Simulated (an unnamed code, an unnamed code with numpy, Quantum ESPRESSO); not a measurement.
# KAgCl2 (invented, started as alpha-NaFeO2): band edges in two programs, part 5 of 5

Wanted: the same band-edge quantities of KAgCl2 (invented, started as alpha-NaFeO2) from two programs at one cell.

Quantum ESPRESSO 7.5 and the unnamed code; DFT PBE, scalar-relativistic, plane waves, GBRV ultrasoft pseudopotentials (the session's first sound run).

So far. Step 6 (Deformation potentials, Quantum ESPRESSO): One per cent more volume, by uniform scaling, moves the gap of 2.55 eV by -12 meV. Step 7 (Zone-centre phonons and dielectric response, Quantum …): The principal values of the ε∞ are 2.99, 3.32 and 3.32. Mean Born charge (rows field, columns displacement), before the sum rule: K1 1.20, Ag2 1.30, Cl3 -1.26 e.

## (8) Modes, infrared intensities and the static constant, Quantum ESPRESSO

The dynamical matrix is diagonalised with the sum rule, and the modes' dipoles give the ionic part of the static constant.

dynmat.in

```
&INPUT
  fildyn = 'g.dyn'
  asr    = 'simple'
  fileig = 'dynmat.eig'
  lperm  = .true.
/
```

Started as:

```
> dynmat.x -in dynmat.in > dynmat.out
```

Numbers of over 12 decimals in the logs are rounded to 6 here.

Output:

```text
[banner, memory and clock lines left out]
Program DYNMAT v.7.5

     Reading Dynamical Matrix from file g.dyn
     ...Force constants read
     ...epsilon and Z* read
     A direction for q was not specified:TO-LO splitting will be absent

     Polarizability (A^3 units)
     multiply by 0.575544 for Clausius-Mossotti correction
        19.234557    0.000000    0.000000
        -0.000000   19.234557   -0.000000
        -0.000000   -0.000000   16.499337

     IR activities are in (D/A)^2/amu units

# mode   [cm-1]    [THz]      IR
    1     -0.00   -0.0000    0.0000
    2     -0.00   -0.0000    0.0000
    3      0.00    0.0000    0.0000
    4     61.58    1.8462    0.6223
    5     61.58    1.8462    0.6223
    6     84.21    2.5244    0.7858
    7     89.76    2.6909    0.0000
    8     89.76    2.6909    0.0000
    9    132.82    3.9819    2.7783
   10    132.82    3.9819    2.7783
   11    145.00    4.3470    2.3954
   12    171.34    5.1367    0.0000

Electronic dielectric permittivity tensor (relative, adimensional)
         3.322551    0.000000    0.000000
        -0.000000    3.322551   -0.000000
        -0.000000   -0.000000    2.992276

 ... with zone-center polar mode contributions
         9.913191   -0.000000    0.000000
        -0.000000    9.913191    0.000000
         0.000000    0.000000    7.598355

10 [cm-1]
 ( -0.000000   0.000000     0.000000   0.000000     0.000000   0.000000   )
 (  0.000000   0.000000     0.000000   0.000000    -0.000000   0.000000   )
 ( -0.583312   0.000000    -0.399684   0.000000    -0.000000   0.000000   )
 (  0.583312   0.000000     0.399684   0.000000    -0.000000   0.000000   )
     freq (    8) =       2.690856 [THz] =      89.757310 [cm-1]
 (  0.000000   0.000000    -0.000000   0.000000    -0.000000   0.000000   )
 ( -0.000000   0.000000    -0.000000   0.000000     0.000000   0.000000   )
 (  0.399684   0.000000    -0.583312   0.000000    -0.000000   0.000000   )
 ( -0.399684   0.000000     0.583312   0.000000    -0.000000   0.000000   )
     freq (    9) =       3.981908 [THz] =     132.822163 [cm-1]
 (  0.715440   0.000000     0.153273   0.000000     0.000000   0.000000   )
 (  0.049603   0.000000     0.010627   0.000000     0.000000   0.000000   )
 ( -0.470001   0.000000    -0.100691   0.000000     0.000000   0.000000   )
 ( -0.470001   0.000000    -0.100691   0.000000     0.000000   0.000000   )
     freq (   10) =       3.981908 [THz] =     132.822163 [cm-1]
 (  0.153273   0.000000    -0.715440   0.000000     0.000000   0.000000   )
 (  0.010627   0.000000    -0.049603   0.000000     0.000000   0.000000   )
 ( -0.100691   0.000000     0.470001   0.000000    -0.000000   0.000000   )
 ( -0.100691   0.000000     0.470001   0.000000    -0.000000   0.000000   )
     freq (   11) =       4.346954 [THz] =     144.998787 [cm-1]
 ( -0.000000   0.000000     0.000000   0.000000     0.861555  -0.000000   )
 (  0.000000   0.000000     0.000000   0.000000    -0.079226   0.000000   )
 ( -0.000000   0.000000    -0.000000   0.000000    -0.354575   0.000000   )
 ( -0.000000   0.000000    -0.000000   0.000000    -0.354575   0.000000   )
     freq (   12) =       5.136703 [THz] =     171.341961 [cm-1]
 (  0.000000   0.000000     0.000000   0.000000     0.000000   0.000000   )
 (  0.000000   0.000000     0.000000   0.000000     0.000000   0.000000   )
 ( -0.000000   0.000000    -0.000000   0.000000    -0.707107   0.000000   )
 ( -0.000000   0.000000    -0.000000   0.000000     0.707107   0.000000   )
 **************************************************************************
```

Unit eigenvectors of the mass-weighted matrix after the sum rule; no LO-TO term. Modes at Γ, with each element's share of the kinetic energy:

```
mode  frequency (cm⁻¹)     symmetry  K %  Ag %  Cl %
   1               0.0  A_2u L_2' I   18    50    33
   2               0.0   E_u L_3' I   18    50    33
   3               0.0   E_u L_3' I   18    50    33
   4              61.6   E_u L_3' I   26    50    24
   5              61.6   E_u L_3' I   26    50    24
   6              84.2  A_2u L_2' I    7    49    44
   7              89.8    E_g L_3 R    0     0   100
   8              89.8    E_g L_3 R    0     0   100
   9             132.8   E_u L_3' I   56     1    44
  10             132.8   E_u L_3' I   56     1    44
  11             145.0  A_2u L_2' I   75     2    23
  12             171.3   A_1g L_1 R    0     0   100
```

Each mode apart, no LO-TO term. Infrared lines, with heights relative to the strongest:

| position (cm⁻¹) | lines merged | label | IR intensity, relative |
| --- | --- | --- | --- |
| 62 | 2 | E_u L_3' I | 22 |
| 84 | 1 | A_2u L_2' I | 14 |
| 90 | 2 | E_g L_3 R | 0.0 |
| 133 | 2 | E_u L_3' I | 100 |
| 145 | 1 | A_2u L_2' I | 43 |
| 171 | 1 | A_1g L_1 R | 0.0 |

ε₀ (ions relaxed, fixed cell):

```
9.91 0.00 0.00
0.00 9.91 0.00
0.00 0.00 7.60
```

The highest mode in this list at Γ, 171.3 cm⁻¹, is mostly motion of Cl (100 % of the kinetic energy). The infrared spectrum is led by the line at 133 cm⁻¹ (E_u L_3' I), followed by 145 (A_2u L_2' I) and 62 (E_u L_3' I).

## (9) Bands over the whole zone, the unnamed code

This step: DFT PBE, scalar-relativistic, plane waves, PAW; PAW set soft_1 (unnamed code).

input.yaml

```yaml
crystal:
  lattice:
    - [2.1154775988, 1.2213715611, 6.713040759]
    - [-2.1154775988, 1.2213715611, 6.713040759]
    - [0.0, -2.4427431222, 6.713040759]
  atoms:
    - { symbol: K, position: [0.0, 0.0, 0.0] }
    - { symbol: Ag, position: [0.5, 0.5, 0.5] }
    - { symbol: Cl, position: [0.238412762, 0.238412762, 0.238412762] }
    - { symbol: Cl, position: [0.761587238, 0.761587238, 0.761587238] }
kpoints:
  mp_grid: { grid: [6, 6, 6] }
  band_path:
    path:
      - [[0.0, 0.0, 0.0], [0.5, 0.5, 0.5], [0.81126519, 0.18873481, 0.5]]
      - [[0.5, -0.18873481, 0.18873481], [0.5, 0.0, 0.0], [0.0, 0.0, 0.0], [0.3443674, -0.3443674, 0.0]]
      - [[0.6556326, 0.0, 0.3443674], [0.5, 0.0, 0.5], [0.0, 0.0, 0.0]]
    npoints: 8
hamiltonian:
  xc: pbe
  pseudopotentials: { kind: paw, paw: { folder: soft_1 } }
scf:
  occupations: { method: gaussian, width: 0.01 }
  n_extra_bands: 10
output:
  eigenvalues: true
  boltztrap: { nscf_kmesh: [12, 12, 12] }
checkpoint:
  read: start.run
  write: ck
  compress: false
  write_wavefunctions: false
  write_every: 100000
```

Started as:

```
> dft run input.yaml --threads 4 --pin off --max-ram 9216MiB --backend cpu --events-out ev --progress --plain --runs-dir out
```

Output:

```text
Warning: checkpoint.read: basis.xc_grid differs: saved 2, current 1 (points along each axis for each point of the dense box; where the key is left out runs that use forces, runs that use the stress, dielectric runs by a finite field, finite-displacement phonons, runs of phonons.displacement_patterns under a GGA or a meta-GGA, phonons by method: dfpt, dielectric runs by the response, runs on support functions, runs on [...]
[...]
--- Band table (eV; the first three rows and the last of 32) ---
  k-point 0: bands = [... 17 lower, 3.0348, 3.1316, 4.2473, 4.2473, 6.9096, 9.7168, 11.0241, 12.1886, ... 6 higher]
  k-point 1: bands = [... 17 lower, 3.1021, 3.2362, 4.1175, 4.2185, 7.6068, 10.0887, 11.0269, 11.6832, ... 6 higher]
  k-point 2: bands = [... 17 lower, 3.0758, 3.1831, 3.9657, 4.2387, 8.6274, 10.1324, 11.0208, 11.9897, ... 6 higher]
  k-point 31: bands = [... 17 lower, 2.8168, 3.1578, 4.3554, 4.3554, 7.8816, 9.0983, 10.5408, 11.8549, ... 6 higher]
[key lines of the parts left out:]
SCF converged after 3 iterations
Free energy (F): -11292.099551 eV
Fermi energy:    5.632483 eV
```

The job ended after 3.4 s (4 threads; peak memory 0.59 GiB; 13 s of CPU time).

Numbers from this step:

```yaml
free_energy: -11292.0996 eV
energy_per_atom: -2823.0249 eV
volume_per_atom: 26.02 Å³/atom
gap_on_the_ground_state_mesh: 2.554 eV
direct_gap_on_the_ground_state_mesh: 2.662 eV
```

The electronic bands at the labelled points (eV, zero at the Fermi level of the run; v1 is the highest filled band, c1 the lowest empty one):

| point | v4 | v3 | v2 | v1 | c1 | c2 | c3 | c4 |
| --- | --- | --- | --- | --- | --- | --- | --- | --- |
| Γ | -2.60 | -2.50 | -1.39 | -1.39 | 1.28 | 4.08 | 5.39 | 6.56 |
| halfway | -2.82 | -2.48 | -1.33 | -1.33 | 1.70 | 3.86 | 5.14 | 6.43 |
| T | -2.82 | -2.48 | -1.28 | -1.28 | 2.25 | 3.47 | 4.91 | 6.22 |
| halfway | -2.46 | -2.41 | -1.72 | -1.42 | 2.91 | 4.46 | 5.53 | 5.58 |
| H2 | -2.50 | -2.45 | -1.60 | -1.52 | 3.62 | 5.20 | 5.43 | 6.53 |
| jump to H0 | -2.50 | -2.45 | -1.60 | -1.52 | 3.62 | 5.20 | 5.43 | 6.53 |
| halfway | -2.57 | -2.43 | -1.59 | -1.55 | 3.49 | 4.89 | 5.82 | 6.05 |
| L | -2.66 | -2.55 | -1.58 | -1.36 | 3.38 | 4.30 | 5.58 | 6.60 |
| halfway | -2.51 | -2.40 | -1.64 | -1.42 | 2.54 | 4.60 | 5.33 | 6.05 |
| Γ | -2.60 | -2.50 | -1.39 | -1.39 | 1.28 | 4.08 | 5.39 | 6.56 |
| halfway | -2.49 | -2.37 | -1.56 | -1.55 | 2.87 | 4.81 | 5.15 | 5.87 |
| S0 | -2.48 | -2.46 | -1.61 | -1.53 | 3.61 | 5.27 | 5.43 | 6.41 |
| jump to S2 | -2.48 | -2.46 | -1.61 | -1.53 | 3.61 | 5.27 | 5.43 | 6.41 |
| halfway | -2.59 | -2.49 | -1.57 | -1.45 | 3.38 | 4.76 | 4.91 | 6.99 |
| F | -2.66 | -2.57 | -1.57 | -1.41 | 3.14 | 4.44 | 4.67 | 7.13 |
| halfway | -2.53 | -2.43 | -1.53 | -1.37 | 2.67 | 4.32 | 5.19 | 6.30 |
| Γ | -2.60 | -2.50 | -1.39 | -1.39 | 1.28 | 4.08 | 5.39 | 6.56 |

The path shows an indirect gap of 2.55 eV (valence top at T, conduction bottom at Γ). The least direct gap is 2.66 eV.

## (10) Effective masses, the unnamed code

input.yaml, the sections that differ from step 9:

```yaml
kpoints:
  mp_grid: { grid: [6, 6, 6] }
output:
  eigenvalues: true
  eigenstates:
    kpoints:
      - [0.0, 0.0, 0.0]
      - [0.00269351, -0.00269351, 0.0]
      - [0.001555099, 0.001555099, -0.003110197]
      - [0.008547309, 0.008547309, 0.008547309]
      - [0.00300422, -0.000804978, -0.002199241]
      - [0.000804978, -0.00300422, 0.002199241]
      - [0.007948459, 0.004139261, 0.00604386]
      - [-0.004139261, -0.007948459, -0.00604386]
      [... 151 more points cut here ...]
# crystal, hamiltonian, scf, checkpoint: as in step 9
```

Output:

```text
[...]
Crystal: 4 atoms, lattice volume = 104.070 Å³
Basis set: ecut = 420 eV, 2015 PW (Γ), FFT grids on a1−a3, a2−a3, a3
Bands: 31, of which v1, the nominal top of the filled ones, is band 21 counted from 1 (20 counted from 0)
Symmetry: 12 space group operations
[...]
k-points: 32 of 216
[...]
--- Band table (eV; the first three rows and the last of 32) ---
  k-point 0: bands = [... 17 lower, 3.0348, 3.1316, 4.2473, 4.2473, 6.9096, 9.7168, 11.0241, 12.1886, ... 6 higher]
  k-point 1: bands = [... 17 lower, 3.1021, 3.2362, 4.1175, 4.2185, 7.6068, 10.0887, 11.0269, 11.6832, ... 6 higher]
  k-point 2: bands = [... 17 lower, 3.0758, 3.1831, 3.9657, 4.2387, 8.6274, 10.1324, 11.0208, 11.9897, ... 6 higher]
  k-point 31: bands = [... 17 lower, 2.8168, 3.1578, 4.3554, 4.3554, 7.8816, 9.0983, 10.5408, 11.8549, ... 6 higher]
[key lines of the parts left out:]
SCF converged after 3 iterations
Free energy (F): -11292.099551 eV
Fermi energy:    5.632483 eV
```

It took 2.8 s on 4 threads; peak memory 0.58 GiB.

This step gave:

| Quantity | Value |
| --- | --- |
| gap | 2.554 eV |
| least direct gap at the extrema | 2.662 eV |

Principal masses from central differences at 0.008 and 0.03 1/Å; none where several bands meet, where no mass tensor could be fitted or where the gap at the point is too small for a parabola. Band extrema:

| band | point | k1 | k2 | k3 | valleys in the zone | degeneracy | E - E_VBM (eV) | direct gap there (eV) | m1 (m_e) | m2 (m_e) | m3 (m_e) | DOS mass of one valley (m_e) | conductivity mass (m_e) | non-parabolicity (1/eV) |
| --- | --- | --- | --- | --- | --- | --- | --- | --- | --- | --- | --- | --- | --- | --- |
| conduction | Γ | 0 | 0 | 0 | 1 | 1 | 2.554 | 2.662 | 0.378 | 0.379 | 0.429 | 0.395 | 0.394 | - |
| valence | T | -0.5 | -0.5 | -0.5 | 1 | 2 | 0 | 3.526 | - | - | - | - | - | - |
| valence | L | 0 | 0 | -0.5 | 3 | 1 | -0.079 | 4.732 | 1.03 | 3.41 | 23 | 4.32 | 2.29 | - |

Cartesian directions of the cell. Directional masses, by row:

```csv
band,point,branch from the edge,offset from the edge (eV),m along 100 (m_e),m along 010 (m_e),m along 001 (m_e),m along 110 (m_e),m along 101 (m_e),m along 011 (m_e),m along 111 (m_e)
conduction,Γ,1,0,0.378,0.379,0.43,0.378,0.402,0.402,0.394
valence,T,1,0,2.72,2.72,3.35,2.72,3.51,1.99,4.58
valence,T,2,0,0.683,0.682,3.35,0.682,1.08,1.4,0.833
valence,L,1,0,1.03,5.19,6.95,1.71,1.79,3.43,1.93
```

The refined gap is 2.554 eV, within a few meV of the value on the ground-state mesh.

## (11) Transport from the interpolated bands, the unnamed code

This step: DFT PBE, scalar-relativistic, plane waves, PAW; PAW set soft_1 (unnamed code with numpy post-processing).

This step gave:

| Quantity | Value |
| --- | --- |
| electron density-of-states mass at 300 K | 0.4 m_e, all valleys; rough where light |
| gap used | 2.554 eV |

Mean of the diagonal. Table of Seebeck coefficient by n-type doping:

| n-type doping (cm^-3) | 300 K (μV/K) | 600 K (μV/K) | 900 K (μV/K) |
| --- | --- | --- | --- |
| 1.0e17 | -573 | -664 | -718 |
| 1.0e18 | -376 | -466 | -520 |
| 3.0e18 | -283 | -372 | -426 |
| 1.0e19 | -188 | -272 | -324 |
| 3.0e19 | -113 | -185 | -234 |
| 1.0e20 | -56.3 | -105 | -145 |
| 3.0e20 | -28.4 | -55.9 | -81.7 |
| 1.0e21 | -12.8 | -25.1 | -36.9 |

Mean of the diagonal. Seebeck coefficient against p-type doping:

| p-type doping (cm^-3) | 300 K (μV/K) | 600 K (μV/K) | 900 K (μV/K) |
| --- | --- | --- | --- |
| 1.0e17 | 919 | 1030 | 1071 |
| 1.0e18 | 721 | 831 | 873 |
| 3.0e18 | 626 | 736 | 778 |
| 1.0e19 | 523 | 633 | 674 |
| 3.0e19 | 430 | 538 | 580 |
| 1.0e20 | 329 | 435 | 476 |
| 3.0e20 | 244 | 342 | 382 |
| 1.0e21 | 163 | 243 | 279 |

Settings: bands on 12×12×12 points, 1084 star functions (5 a point), sums on 81×81×81; no shift of the gap.

The thermal density-of-states mass of electrons, 0.4 mₑ, agrees with 0.40 mₑ from the curvature and the valley count.

## (12) Deformation potentials, the unnamed code

Numbers from this step:

```
modulus for uniform scaling (Voigt)     : 28.9 GPa
conduction volume potential             : -2.768 eV, from the deepest semicore band
valence volume potential                : -1.518 eV, from the deepest semicore band
longitudinal constants                  : 34.6, 34.6, 36.9 GPa, along x, y and z of the run's Cartesian frame, ions relaxed
effective acoustic potentials           : 2.85, 2.44 eV, electrons and holes, as the scattering model takes them: the volume part, with a shear part where a uniaxial potential or b and d were obtained; below cubic symmetry the r.m.s. over the strain directions that were run, each counted once
bulk modulus                            : 28.6 GPa
volume deformation potential of the gap : -1.25 eV, dE_gap/dlnV
pressure coefficient of the gap         : 41.3 meV/GPa
```

Central differences at +-0.005; hydro per unit volume strain; mean over a degenerate set; potential at the nuclei: smooth potential under a Gaussian of 0.2 Å, mean over atoms; neither reference gives absolute potentials. Deformation, by row:

| strain | band | point | kx (Å⁻¹) | ky (Å⁻¹) | kz (Å⁻¹) | dE/d(strain), from the electrostatic potential at the nuclei (eV) | the same from the deepest semicore band (eV) | lowest branch less the mean (eV) | highest branch less the mean (eV) |
| --- | --- | --- | --- | --- | --- | --- | --- | --- | --- |
| hydro | conduction | Γ | 0 | 0 | 0 | - | -2.768 | - | - |
| hydro | valence | T | 0 | 0 | -0.468 | - | -1.518 | 0 | 0 |
| xx | conduction | Γ | 0 | 0 | 0 | - | -2.618 | - | - |
| xx | valence | T | 0 | 0 | -0.468 | - | -1.124 | -2.307 | 2.307 |
| zz | conduction | Γ | 0 | 0 | 0 | - | -3.073 | - | - |
| zz | valence | T | 0 | 0 | -0.468 | - | -2.297 | 0 | 0 |

One per cent more volume, by uniform scaling, moves the gap of 2.55 eV by -12 meV.

## (13) Zone-centre phonons and dielectric response, the unnamed code

The force constants come from the linear response of the density to a displacement.

This step: DFT PBE, scalar-relativistic, plane waves, PAW; PAW set soft_1 (unnamed code).

input.yaml, the sections that differ from step 10:

```yaml
scf:
  occupations: { method: fixed }
output:
  eigenvalues: true
phonons:
  method: dfpt
  dielectric: true
  rigid_motions: translations
# crystal, kpoints, hamiltonian: as in step 10
# checkpoint: removed
```

Output:

```text
[...]
Crystal: 4 atoms, lattice volume = 104.070 Å³
Basis set: ecut = 420 eV, 2015 PW (Γ), exchange–correlation on 96×96×96 points (8 copies of the dense FFT grid, shifted against one another)
Bands: 26, of which v1, the nominal top of the filled ones, is band 21 counted from 1 (20 counted from 0)
Symmetry: 12 space group operations
k-points: 68 of 216 (irreducible under 2 space group operations, time reversal used)
[...]
optical modes at Γ + LO–TO along q̂ = [1.0000, 0.0000, 0.0000]:
      ω (cm⁻¹)  modes    IR ((D/Å)²/amu)
[...]
optical modes at Γ + LO–TO along q̂ = [0.0000, 1.0000, 0.0000]:
      ω (cm⁻¹)  modes    IR ((D/Å)²/amu)
[...]
optical modes at Γ + LO–TO along q̂ = [0.0000, 0.0000, 1.0000]:
      ω (cm⁻¹)  modes    IR ((D/Å)²/amu)
[...]
96.46      1             0.1193
        132.75      2             5.6100
        171.37      1             0.0000
        201.78      1             3.0909
[key lines of the parts left out:]
SCF converged after 11 iterations
Free energy (F): -11292.099522 eV
Fermi energy:    4.355348 eV
```

Run time: 43 s. Hardware: 4 threads; peak memory 1.2 GiB; 2.7 min of CPU time.

Numbers from this step:

| Quantity | Value |
| --- | --- |
| free energy | -11292.0995 eV |
| VBM k | -0.5, -0.5, -0.5 |
| CBM k | 0, 0, 0 |
| point group | -3m |

ε∞:

```
3.33 0.00 0.00
0.00 3.33 0.00
0.00 0.00 2.99
```

ε₀ (ions relaxed, fixed cell):

```
9.97 0.00 0.00
0.00 9.97 0.00
0.00 0.00 7.63
```

Born charge (rows field, columns displacement) (e), principal values of the symmetric part by kind of site:

```csv
atom,atoms with these values,low,middle,high,mean
K1,1,1.10,1.10,1.45,1.22
Ag2,1,0.89,1.52,1.52,1.31
Cl3,2,-1.31,-1.31,-1.17,-1.26
```

In full for Cl3:

```
-1.31  0.00  0.00
 0.00 -1.31  0.00
 0.00  0.00 -1.17
```

The ions raise the dielectric constant from 3.22 to 9.19, as means over the axes. At Γ itself the modes leave out the LO-TO term; with it the longitudinal polar modes lie above their transverse partners.

## (14) Results

```
gap                                     : 2.55 (Quantum ESPRESSO), 2.55 (unnamed code) eV
electron conductivity mass              : 0.395 (Quantum ESPRESSO), 0.394 (unnamed code) mₑ
Seebeck, n-type 1e19 cm⁻³, 300 K        : -188 (Quantum ESPRESSO), -188 (unnamed code) µV/K
Seebeck, p-type 1e19 cm⁻³, 300 K        : 523 (Quantum ESPRESSO), 523 (unnamed code) µV/K
volume deformation potential of the gap : -1.23 (Quantum ESPRESSO), -1.25 (unnamed code) eV
pressure coefficient of the gap         : 41.6 (Quantum ESPRESSO), 41.3 (unnamed code) meV/GPa
bulk modulus                            : 28 (Quantum ESPRESSO), 28.6 (unnamed code) GPa
ε∞                                      : 3.21 (Quantum ESPRESSO), 3.22 (unnamed code)
static dielectric constant              : 9.14 (Quantum ESPRESSO), 9.19 (unnamed code)
```

In words: The gaps differ by 1 meV. Among the quantities of the table that exceed 0.2 in their units, and the masses, the largest relative difference is in the bulk modulus (2.1 %), and the median over these 9 is 0.3 %. The programs use different potentials, which explains part of the differences. Potentials of a single edge depend on each program's reference level, so only differences of edges are ranked here. The runs shown took, of CPU time, 3.1 min in the unnamed code, on shared hosts. The structure was relaxed in Quantum ESPRESSO beforehand. The strained runs behind the potentials are not shown. Semilocal functionals usually give gaps that are too small, and light masses that are too light along with them. Spin–orbit coupling is left out, which can shift and split bands of the heavier elements. The structure was built on a prototype and is not known to exist; its stability against other structures was not tested. Below cubic symmetry pressure strains the axes unequally, so the pressure coefficient is built from the potentials along the axes and differs from −a/B.

[Launcher and loader lines and one remark on files are left out of these logs.]

[Logs are printed without paths, hosts, clocks, repeated set-up lines and the standing remarks that a program may print on its own settings, such as how far it seeks lower states.]

[Hosts, paths, dates, database ids (printed as entryN), source tags and the programs' standing remarks are cut or masked in the printed files.]
